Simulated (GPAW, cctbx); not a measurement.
## Reading charge transfer from structure factors

Cr2FeB2, P4/mbm (no. 127), a = 5.4773 Å, b = 5.4773 Å, c = 2.9517 Å, α = 90.00°, β = 90.00°, γ = 90.00°.

```
atom  mult.       x       y    z
 Fe1      2       0       0    0
 Cr1      4  0.8249  0.6751  1/2
  B1      4  0.3840  0.1160    0
```

The start was made by putting kin elements into a known structure type; the compound need not exist, or be stable, in this form.

Absolute values of the static structure factors of the conventional cell from DFT (PBE, GPAW) against free spherical atoms, in electrons:

```
hkl  d (Å)  free atoms  crystal
110  3.873       20.14    20.16
001  2.952       22.50    20.82
200  2.739        1.65     0.89
210  2.450       44.85    43.71
111  2.348       47.87    47.38
201  2.008       76.44    75.75
220  1.937       58.53    58.01
211  1.885       51.85    51.29
310  1.732       64.90    64.30
221  1.619       12.57    12.72
```

**Question.** Which way does charge move, and which reflections show it best?

Project each element's phase sum on the total phase. |F| rises if density moves to atoms that scatter in phase and falls if it moves to atoms that scatter against it; the rule is for low angles, since changes of shape take over beyond. Where all elements are in phase the terms compete, and the compactness of the donor's and the acceptor's density matters too.

| hkl | Fe in phase | Cr in phase | B in phase | change (e) | (%) |
| --- | --- | --- | --- | --- | --- |
| 110 | +2.0 | -0.8 | -2.2 | +0.01 | +0.1 |
| 001 | -2.0 | +4.0 | -4.0 | -1.68 | -7.5 |
| 200 | -2.0 | +2.4 | -0.4 | -0.76 | -46.2 |
| 210 | 0.0 | +2.9 | -2.6 | -1.15 | -2.6 |
| 111 | +2.0 | +0.8 | -2.2 | -0.49 | -1.0 |
| 201 | +2.0 | +2.4 | +0.4 | -0.69 | -0.9 |
| 220 | +2.0 | +1.4 | +0.1 | -0.52 | -0.9 |
| 211 | 0.0 | +2.9 | +2.6 | -0.56 | -1.1 |

Low-angle reflections that set elements apart and change by more than 0.05 e: 001, 200, 210, 111, 201, 220 and 211 (110 hardly moves and tells little). The signs fit a gain of density on Fe and B and a loss on Cr. The best witness is 200, -46.2 %, where B enters with -0.4. The real-space density agrees: Voronoi charges Fe -0.11, Cr +0.38, B -0.32 e. The shortest bond, B–B, has Δρ = +0.10 e/Å³ at its midpoint, a covalent bond charge. Limits: a ferromagnetic start is the only order tried, and the real ground state may be antiferromagnetic or insulating.

Wall times of the underlying runs (Cr2FeB2), on shared hosts:

| program | run | level | atoms | k-mesh | cutoff | hardware | wall time |
| --- | --- | --- | --- | --- | --- | --- | --- |
| GPAW | relaxation | PBE, spin-polarised | 10 | 6×4×4 | 670 eV | 4 MPI ranks of Arm Neoverse V1 | 20 min |
| GPAW | SCF and density | PBE, spin-polarised | 10 | 8×4×4 | 550 eV | 4 MPI ranks of Arm Neoverse V1 | 73 s |
| cctbx | structure factors | – | – | – | – | 1 thread of Arm Neoverse V1 | 0.33 s |

Each time is that of one step. Some steps read the files of earlier runs, which need not all be listed here.

[Outputs are excerpts: Python notices, other lines and further rows are left out; steps that failed or that the build refused (PBEsol, TPSS) are not shown.]

[Logs are printed without paths, hosts, clocks, repeated set-up lines and the standing remarks that a program may print on its own settings, such as how far it seeks lower states.]
